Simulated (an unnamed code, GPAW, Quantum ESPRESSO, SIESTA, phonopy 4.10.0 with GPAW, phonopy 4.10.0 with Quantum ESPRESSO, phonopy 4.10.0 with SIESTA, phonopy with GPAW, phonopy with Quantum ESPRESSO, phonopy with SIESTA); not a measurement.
**KCd (Pm-3m): zone-centre modes from displaced atoms**

Is this structure of KCd (Pm-3m) stable at the zone centre, and do the programs agree?

Calculated with Quantum ESPRESSO 7.5; DFT LDA, scalar-relativistic, plane waves, JTH PAW pseudopotentials (first level).

Report form: the programs' logs are mostly left out.

The structure was built from a prototype and need not be the compound's stable phase.

## Step 1: The starting structure

The structure is cubic, space group Pm-3m (No. 221). Conventional cell: a = 4.470 Å, b = 4.470 Å, c = 4.470 Å, α = 90.00°, β = 90.00°, γ = 90.00°. Cd has 8 K at 3.87 Å nearest. Nearest to K lie 8 Cd at 3.87 Å. Farther neighbours are not listed.

## Step 2: A probe with smearing

A cheap run with smearing and empty bands tells whether the crystal has a gap, which sets the smearing width and the k meshes later on.

This step: DFT LDA, scalar-relativistic, plane waves, PAW; PAW set soft_1 (unnamed code).

Contents of input.yaml:

```yaml
crystal:
  lattice:
    - [4.46975604, 0.0, 0.0]
    - [0.0, 4.46975604, 0.0]
    - [0.0, 0.0, 4.46975604]
  atoms:
    - { symbol: Cd, position: [0.0, 0.0, 0.0] }
    - { symbol: K, position: [0.5, 0.5, 0.5] }
kpoints:
  mp_grid: { grid: [4, 4, 4] }
hamiltonian:
  xc: lda
  pseudopotentials: { kind: paw, paw: { folder: soft_1 }, xc_functional: pbe }
scf:
  occupations: { method: gaussian, width: 0.1 }
output:
  forces: true
  stress: true
  eigenvalues: true
```

The run is started by

```console
$ dft run input.yaml --threads 4 --pin off --max-ram 9216MiB --backend cpu --events-out ev --progress --plain --runs-dir out
```

It took 0.43 s on 4 threads of Arm Neoverse V2, shared host; peak memory 0.3 GiB.

Numbers from this step:

| Quantity | Value |
| --- | --- |
| pressure | -2.286 GPa |
| volume per atom | 44.65 Å³ |
| gap on the k-mesh | 0 eV |

No gap opens on this mesh, so smearing is kept; the start stands at -2.3 GPa.

## Step 3: The level's own cell, Quantum ESPRESSO LDA

A level has its own equilibrium cell, which is sought here; levels that aren't relaxed below take the first one's cell. Plane waves with JTH PAW potentials: the basis doesn't move with the atoms and converges with the cutoff.

This step: DFT LDA, scalar-relativistic, plane waves, JTH PAW pseudopotentials (Quantum ESPRESSO 7.5).

Contents of relax.py:

```python
import os
import numpy as np
from ase.io import read, write
from ase.calculators.espresso import Espresso, EspressoProfile
from ase.constraints import FixSymmetry
from ase.optimize import BFGS
from ase.filters import FrechetCellFilter

def calculator(label):
    return Espresso(profile=EspressoProfile(command='mpirun -n 4 pw.x -nk 4', pseudo_dir=os.path.abspath('pseudo')), directory=label,
                    pseudopotentials={'Cd': 'Cd.upf', 'K': 'K.upf'}, kpts=(10, 10, 10),
                    input_data=dict(ecutwfc=54.0, ecutrho=270.0, occupations='smearing', smearing='fd', degauss=0.00735, conv_thr=1e-10,
                                    mixing_beta=0.7, electron_maxstep=200, tprnfor=True, tstress=True, disk_io='none'))

atoms = read('POSCAR')
atoms.set_constraint(FixSymmetry(atoms, symprec=1e-3))
atoms.calc = calculator('relax')
opt = BFGS(FrechetCellFilter(atoms), trajectory='relax.traj')
if not opt.run(fmax=0.002, steps=80):
    raise RuntimeError('relaxation not converged')
print('cell', atoms.cell.cellpar().round(4), 'volume per atom', round(atoms.get_volume() / len(atoms), 4))
```

Contents of POSCAR:

```
Cd K 
 1.0000000000000000
     4.4697560400000000    0.0000000000000000    0.0000000000000000
     0.0000000000000000    4.4697560400000000    0.0000000000000000
     0.0000000000000000    0.0000000000000000    4.4697560400000000
 Cd  K  
   1   1
Direct
  0.0000000000000000  0.0000000000000000  0.0000000000000000
  0.5000000000000000  0.5000000000000000  0.5000000000000000
```

The run is started by

```console
$ python relax.py
```

The steps of the relaxation:

```csv
step,energy less that of the first step (eV),volume (Å³)
1,0.0000,89.30
2,-0.0143,88.16
3,-0.1754,65.31
4,-0.1788,67.40
5,-0.1784,66.80
```

```csv
"conventional cell, symmetrised",before,after,change
a (Å),4.470,4.057,-9.2 %
b (Å),4.470,4.057,-9.2 %
c (Å),4.470,4.057,-9.2 %
volume (Å³/atom),44.65,33.40,-25.2 %
```

Final coordinates:

```xyz
2
Lattice="4.0575 0.0000 0.0000 0.0000 4.0575 0.0000 0.0000 0.0000 4.0575" Properties=species:S:1:pos:R:3 pbc="T T T"
Cd    0.0000    0.0000    0.0000
K     2.0287    2.0287    2.0287
```

Worked out from the results:

| Quantity | Value |
| --- | --- |
| volume per atom | 33.40 Å³ |

The cutoff is raised for this step, since the stress converges more slowly than the forces and a low one would shrink the cell.

## Step 4: Displaced cells, Quantum ESPRESSO LDA (own cell)

At the zone centre all cells move alike, so single atoms of the unit cell are moved, by 0.01 Å along the few directions that symmetry leaves unlike.

Contents of forces.py:

```python
import os
import numpy as np
from ase.io import read, write
from ase.calculators.espresso import Espresso, EspressoProfile
from glob import glob

def calculator(label):
    return Espresso(profile=EspressoProfile(command='mpirun -n 4 pw.x -nk 4', pseudo_dir=os.path.abspath('pseudo')), directory=label,
                    pseudopotentials={'Cd': 'Cd.upf', 'K': 'K.upf'}, kpts=(10, 10, 10),
                    input_data=dict(ecutwfc=40.0, ecutrho=200.0, occupations='smearing', smearing='fd', degauss=0.00735, conv_thr=1e-10,
                                    mixing_beta=0.7, electron_maxstep=200, tprnfor=True, tstress=False, disk_io='none'))

forces = []
for name in sorted(glob('POSCAR-*')):
    atoms = read(name, format='vasp')
    atoms.calc = calculator(name.replace('POSCAR', 'disp'))
    forces.append(atoms.get_forces())
    print(name, 'energy', round(atoms.get_potential_energy(), 6), 'eV  largest force', round(float(abs(forces[-1]).max()), 5), 'eV/A', flush=True)
np.save('forces.npy', np.array(forces))
```

Contents of POSCAR:

```
Cd K 
 1.0000000000000000
     4.0574733999999983    0.0000000000000000    0.0000000000000000
     0.0000000000000000    4.0574733999999983    0.0000000000000000
     0.0000000000000000    0.0000000000000000    4.0574733999999983
 Cd  K  
   1   1
Direct
  0.0000000000000000  0.0000000000000000  0.0000000000000000
  0.5000000000000000  0.5000000000000000  0.5000000000000000
```

Contents of displace.py:

```python
import phonopy
from phonopy.interface.calculator import read_crystal_structure, write_supercells_with_displacements

cell, info = read_crystal_structure('POSCAR', interface_mode='vasp')
ph = phonopy.Phonopy(cell, supercell_matrix=[1, 1, 1], primitive_matrix='P')
ph.generate_displacements(distance=0.01)
write_supercells_with_displacements('vasp', ph.supercell, ph.supercells_with_displacements)
ph.save('phonopy_disp.yaml')
print(len(ph.supercells_with_displacements), 'displaced supercells of', len(ph.supercell), 'atoms')
```

The run is started by

```console
$ python displace.py
$ python forces.py
```

The largest force component is 0.013 eV/Å. The forces are taken at 40 Ry, well under the cutoff of the relaxation, so they carry a larger basis error.

## Step 5: Force constants by phonopy, Quantum ESPRESSO LDA (own cell)

Forces over shifts give the constants, symmetry fills in the rest, and the drift of the forces is removed so that the acoustic modes vanish at Γ.

Contents of phonons.py:

```python
import numpy as np
import phonopy

ph = phonopy.load('phonopy_disp.yaml', produce_fc=False, is_nac=False)
f = np.load('forces.npy')
ph.forces = f - f.mean(axis=1, keepdims=True)
ph.produce_force_constants()
ph.symmetrize_force_constants()
ph.run_qpoints([[0, 0, 0]])
print('THz', np.round(ph.qpoints.frequencies[0], 3))
ph.set_irreps([0, 0, 0], degeneracy_tolerance=0.05)
ph.show_irreps()
```

The run is started by

```console
$ python phonons.py
```

Worked out from the results:

```
highest optical zone-centre mode (no LO-TO term) : 108.6 cm⁻¹
lowest optical zone-centre mode                  : 108.6 cm⁻¹
```

No LO-TO term; unit eigenvectors of the mass-weighted matrix. Modes at Γ, with each element's share of the kinetic energy:

```csv
mode,frequency (cm⁻¹),symmetry,Cd %,K %
1,0.0,T1u,74,26
2,0.0,T1u,74,26
3,0.0,T1u,74,26
4,108.6,T1u,26,74
5,108.6,T1u,26,74
6,108.6,T1u,26,74
```

Displacements in mode 6 (108.6 cm⁻¹), the largest set to 1:
```
Cd1  0.00  0.00 -0.35
K2   0.00  0.00  1.00
```

The lowest optical mode at Γ lies at 109 cm⁻¹.

## Step 6: Relaxing the cell, GPAW LDA

A level has its own equilibrium cell, which is sought here; levels that aren't relaxed below take the first one's cell. Plane waves don't move with the atoms and converge with the cutoff; the PAW setups add fixed atomic parts.

This step: DFT LDA, scalar-relativistic, plane waves, GPAW PAW setups (GPAW 26.7.0).

Contents of relax.py:

```python
import os
import numpy as np
from ase.io import read, write
from gpaw import GPAW, PW, FermiDirac
from ase.constraints import FixSymmetry
from ase.optimize import BFGS
from ase.filters import FrechetCellFilter

def calculator(label):
    return GPAW(mode=PW(650), xc='LDA', kpts={'size': (10, 10, 10), 'gamma': True}, occupations=FermiDirac(0.1),
                convergence={'forces': 1e-4, 'density': 1e-7}, maxiter=200, txt=label + '.txt')

atoms = read('POSCAR')
atoms.set_constraint(FixSymmetry(atoms, symprec=1e-3))
atoms.calc = calculator('relax')
opt = BFGS(FrechetCellFilter(atoms), trajectory='relax.traj')
if not opt.run(fmax=0.002, steps=80):
    raise RuntimeError('relaxation not converged')
print('cell', atoms.cell.cellpar().round(4), 'volume per atom', round(atoms.get_volume() / len(atoms), 4))
```

POSCAR is that of step 4.

The run is started by

```console
$ mpirun -n 4 gpaw python relax.py
```

Relaxation path:

```csv
step,energy less that of the first step (eV),volume (Å³)
1,0.0000,66.80
2,0.0000,66.81
3,0.0000,67.02
```

```
conventional cell, symmetrised  before  after  change
                         a (Å)   4.057  4.062  +0.1 %
                         b (Å)   4.057  4.062  +0.1 %
                         c (Å)   4.057  4.062  +0.1 %
              volume (Å³/atom)   33.40  33.51  +0.3 %
```

Final coordinates:

```xyz
2
Lattice="4.0620 0.0000 0.0000 0.0000 4.0620 0.0000 0.0000 0.0000 4.0620" Properties=species:S:1:pos:R:3 pbc="T T T"
Cd    0.0000    0.0000    0.0000
K     2.0310    2.0310    2.0310
```

Numbers from this step:

| Quantity | Value |
| --- | --- |
| volume per atom | 33.51 Å³ |

Its volume is 0.3 % above that of the first level. The cutoff is raised for this step, since the stress converges more slowly than the forces and a low one would shrink the cell.

## Step 7: Forces on displaced atoms, GPAW LDA (own cell)

Contents of forces.py:

```python
import os
import numpy as np
from ase.io import read, write
from gpaw import GPAW, PW, FermiDirac
from glob import glob
from ase.parallel import parprint, world

def calculator(label):
    return GPAW(mode=PW(600), xc='LDA', kpts={'size': (10, 10, 10), 'gamma': True}, occupations=FermiDirac(0.1),
                convergence={'forces': 1e-4, 'density': 1e-7}, maxiter=200, txt=label + '.txt')

forces = []
for name in sorted(glob('POSCAR-*')):
    atoms = read(name, format='vasp')
    atoms.calc = calculator(name.replace('POSCAR', 'disp'))
    forces.append(atoms.get_forces())
    parprint(name, 'energy', round(atoms.get_potential_energy(), 6), 'eV  largest force', round(float(abs(forces[-1]).max()), 5), 'eV/A', flush=True)
if world.rank == 0:
    np.save('forces.npy', np.array(forces))
```

Contents of POSCAR:

```
Cd K 
 1.0000000000000000
     4.0619700999999999    0.0000000000000000    0.0000000000000000
     0.0000000000000000    4.0619700999999999    0.0000000000000000
     0.0000000000000000    0.0000000000000000    4.0619700999999999
 Cd  K  
   1   1
Direct
  0.0000000000000000  0.0000000000000000  0.0000000000000000
  0.5000000000000000  0.5000000000000000  0.5000000000000000
```

displace.py is that of step 4.

The run is started by

```console
$ python displace.py
$ mpirun -n 4 gpaw python forces.py
```

Numbers from this step:

| Quantity | Value |
| --- | --- |
| net force left over, by displaced cell | 0, 0 eV/Å |

The largest force component is 0.012 eV/Å.

## Step 8: Force constants by phonopy, GPAW LDA (own cell)

phonons.py is that of step 5.

The run is started by

```console
$ python phonons.py
```

Worked out from the results:

| Item | Value |
| --- | --- |
| highest optical zone-centre mode (no LO-TO term) | 107.5 cm⁻¹ |
| lowest optical zone-centre mode | 107.5 cm⁻¹ |

No LO-TO term; unit eigenvectors of the mass-weighted matrix. Modes at Γ, with each element's share of the kinetic energy:

```
mode  frequency (cm⁻¹)  symmetry  Cd %  K %
   1               0.0       T1u    74   26
   2               0.0       T1u    74   26
   3               0.0       T1u    74   26
   4             107.5       T1u    26   74
   5             107.5       T1u    26   74
   6             107.5       T1u    26   74
```

The highest optical mode goes from 108.6 cm⁻¹ in the first level to 107.5 cm⁻¹, in a cell 0.3 % larger.

## Step 9: The two compared: Quantum ESPRESSO LDA JTH PAW 40 (own cell) and GPAW LDA 600 (own cell)

Modes are matched by rank at each shared wavevector, so modes of unlike symmetry can be paired where their order differs.

Worked out from the results:

| Item | Value |
| --- | --- |
| root-mean-square difference | 1.16 cm⁻¹ |
| largest difference | 1.16 cm⁻¹ |

Mode numbers are those of the first run; the acoustic modes at Γ are left out. Frequencies side by side, by row:

| q (reciprocal lattice) | mode | Quantum ESPRESSO LDA JTH PAW 40 (own cell) (cm⁻¹) | GPAW LDA 600 (own cell) (cm⁻¹) |
| --- | --- | --- | --- |
| 0 0 0 | 4 | 108.6 | 107.5 |
| 0 0 0 | 5 | 108.6 | 107.5 |
| 0 0 0 | 6 | 108.6 | 107.5 |

The largest difference on the solved modes is 1.16 cm⁻¹, 1.1 % of the first level's highest frequency.

## Step 10: Forces on displaced atoms, SIESTA LDA DZP

Strictly confined atomic orbitals (DZP) keep the basis small; forces then carry an error of the basis and a ripple from the real-space grid.

This step: DFT LDA, numerical atomic orbitals (DZP), PseudoDojo norm-conserving pseudopotentials converted to PSML (SIESTA 5.4.2).

Contents of forces.py:

```python
import os
import numpy as np
from ase.io import read, write
from ase.units import Rydberg
from ase.calculators.siesta import Siesta
from ase.calculators.siesta.parameters import Species
from glob import glob

def calculator(label):
    return Siesta(label='siesta', directory=label, command='mpirun -n 4 siesta < PREFIX.fdf > PREFIX.out', xc='PW92', basis_set='DZP',
                  energy_shift=0.002 * Rydberg, mesh_cutoff=800 * Rydberg, spin='non-polarized', pseudo_path=os.path.abspath('pseudo'), symlink_pseudos=True,
                  species=[Species(symbol=e, basis_set='DZP', pseudopotential=e + '.psml') for e in ['Cd', 'K']],
                  fdf_arguments={'kgrid.MonkhorstPack': ['10 0 0 0.0', '0 10 0 0.0', '0 0 10 0.0'], 'SCF.DM.Tolerance': 1e-6, 'MaxSCFIterations': 200, 'SCF.MustConverge': True,
                                 'ElectronicTemperature': '0.1 eV', 'SCF.Mixer.Weight': 0.2, 'SCF.Mixer.History': 8, 'Diag.ParallelOverK': True,
                                 'Grid.CellSampling': ['0.5 0.5 0.0', '0.5 0.0 0.5', '0.0 0.5 0.5']})

forces = []
for name in sorted(glob('POSCAR-*')):
    atoms = read(name, format='vasp')
    atoms.calc = calculator(name.replace('POSCAR', 'disp'))
    forces.append(atoms.get_forces())
    print(name, 'energy', round(atoms.get_potential_energy(), 6), 'eV  largest force', round(float(abs(forces[-1]).max()), 5), 'eV/A', flush=True)
np.save('forces.npy', np.array(forces))
```

Contents of POSCAR:

```
Cd K 
 1.0000000000000000
     4.0574733999999983    0.0000000000000000    0.0000000000000000
     0.0000000000000000    4.0574733999999983    0.0000000000000000
     0.0000000000000000    0.0000000000000000    4.0574733999999983
 Cd  K  
   1   1
Direct
  0.0000000000000000  0.0000000000000000  0.0000000000000000
  0.5000000000000000  0.5000000000000000  0.5000000000000000
```

displace.py is that of step 7.

The run is started by

```console
$ python displace.py
$ python forces.py
```

Numbers from this step:

```yaml
net_force_left_over_by_displaced_cell: 0, 1.00e-5 eV/Å
```

The largest force component is 0.018 eV/Å.

## Step 11: From forces to phonons, SIESTA LDA DZP

phonons.py is that of step 8.

The run is started by

```console
$ python phonons.py
```

Numbers from this step:

```yaml
highest_optical_zone_centre_mode_no_lo_to_term: 130.2 cm⁻¹
lowest_optical_zone_centre_mode: 130.2 cm⁻¹
```

No LO-TO term; unit eigenvectors of the mass-weighted matrix. Modes at Γ, with each element's share of the kinetic energy:

| mode | frequency (cm⁻¹) | symmetry | Cd % | K % |
| --- | --- | --- | --- | --- |
| 1 | 0.0 | T1u | 74 | 26 |
| 2 | 0.0 | T1u | 74 | 26 |
| 3 | 0.0 | T1u | 74 | 26 |
| 4 | 130.2 | T1u | 26 | 74 |
| 5 | 130.2 | T1u | 26 | 74 |
| 6 | 130.2 | T1u | 26 | 74 |

The highest optical mode goes from 109 cm⁻¹ in the first level to 130 cm⁻¹ in the same cell.

## Step 12: Side by side: Quantum ESPRESSO LDA JTH PAW 40 (own cell) and SIESTA LDA DZP

Numbers from this step:

- root-mean-square difference: 21.59 cm⁻¹
- largest difference: 21.59 cm⁻¹

Optical modes, paired by symmetry label. Frequencies side by side, by row:

```
q (reciprocal lattice)  mode  Quantum ESPRESSO LDA JTH PAW 40 (own cell) (cm⁻¹)  SIESTA LDA DZP (cm⁻¹)
                 0 0 0     4                                              108.6                  130.2
                 0 0 0     5                                              108.6                  130.2
                 0 0 0     6                                              108.6                  130.2
```

The largest difference on the solved modes is 21.6 cm⁻¹, 20 % of the first level's highest frequency, on a mode that goes from 109 to 130 cm⁻¹. With one functional a miss of this size is no scatter between programs: it points to the atomic-orbital basis or the pseudopotentials of the second run.

## Step 13: The ladder

Results are set side by side.

Optical modes at the zone centre, no LO-TO term. Levels:

```
                                     level  volume (Å³/atom)  highest (cm⁻¹)  median (cm⁻¹)  lowest optical (cm⁻¹)  imaginary modes
Quantum ESPRESSO LDA JTH PAW 40 (own cell)              33.4           108.6          108.6                  108.6                0
                   GPAW LDA 600 (own cell)             33.51           107.5          107.5                  107.5                0
                            SIESTA LDA DZP              33.4           130.2          130.2                  130.2                0
```

The highest mode spans 107.5 to 130.2 cm⁻¹ over the rows.

## Step 14: Summary of results

```json
{
  "space group after relaxation": "Pm-3m",
  "highest and lowest optical mode, Quantum ESPRESSO LDA JTH PAW 40 (own cell)": "109 and 109 cm⁻¹",
  "highest and lowest optical mode, GPAW LDA 600 (own cell)": "108 and 108 cm⁻¹",
  "highest and lowest optical mode, SIESTA LDA DZP": "130 and 130 cm⁻¹",
  "highest optical zone-centre mode (no LO-TO term) (first level)": "108.6 cm⁻¹"
}
```

What this shows: With Quantum ESPRESSO LDA the optical modes of KCd at the zone centre lie at 109 cm⁻¹, so it is stable at Γ. In the first level's cell, SIESTA LDA DZP misses Quantum ESPRESSO LDA JTH PAW 40 by 20 % of its highest frequency (root mean square). Each in its own relaxed cell, GPAW LDA 600 misses Quantum ESPRESSO LDA JTH PAW 40 by 1.1 % of its highest frequency (root mean square). GPAW LDA 600 (own cell) and SIESTA LDA DZP stand 21 % apart by the same measure. Where modes are paired by rank, a crossing of modes can hide larger changes than these shares show. No row of the table has an imaginary mode at the zone centre; other wavevectors were not solved. These are harmonic frequencies at zero temperature: anharmonic shifts and linewidths and thermal expansion are left out. In a metal the frequencies hang on the k mesh and the smearing, most of all near Kohn anomalies. The runs are without spin polarisation, although the cell has an odd electron count or an open d or f shell, so a magnetic state was not tested. The unnamed code's run uses PAW files made for PBE under another functional. The structure is a hypothetical one, built on a prototype. The electrons are smeared by 0.1 eV in the forces, which acts like an electron temperature; in a metal or semimetal, modes can move by several per cent with it and with the k mesh.

[Host names and launcher messages were left out of these logs when they were recorded.]

[Logs are printed without paths, hosts, clocks, repeated set-up lines and the standing remarks that a program may print on its own settings, such as how far it seeks lower states.]

[Hosts, paths, dates, database ids (printed as entryN), source tags and the programs' standing remarks are cut or masked in the printed files.]
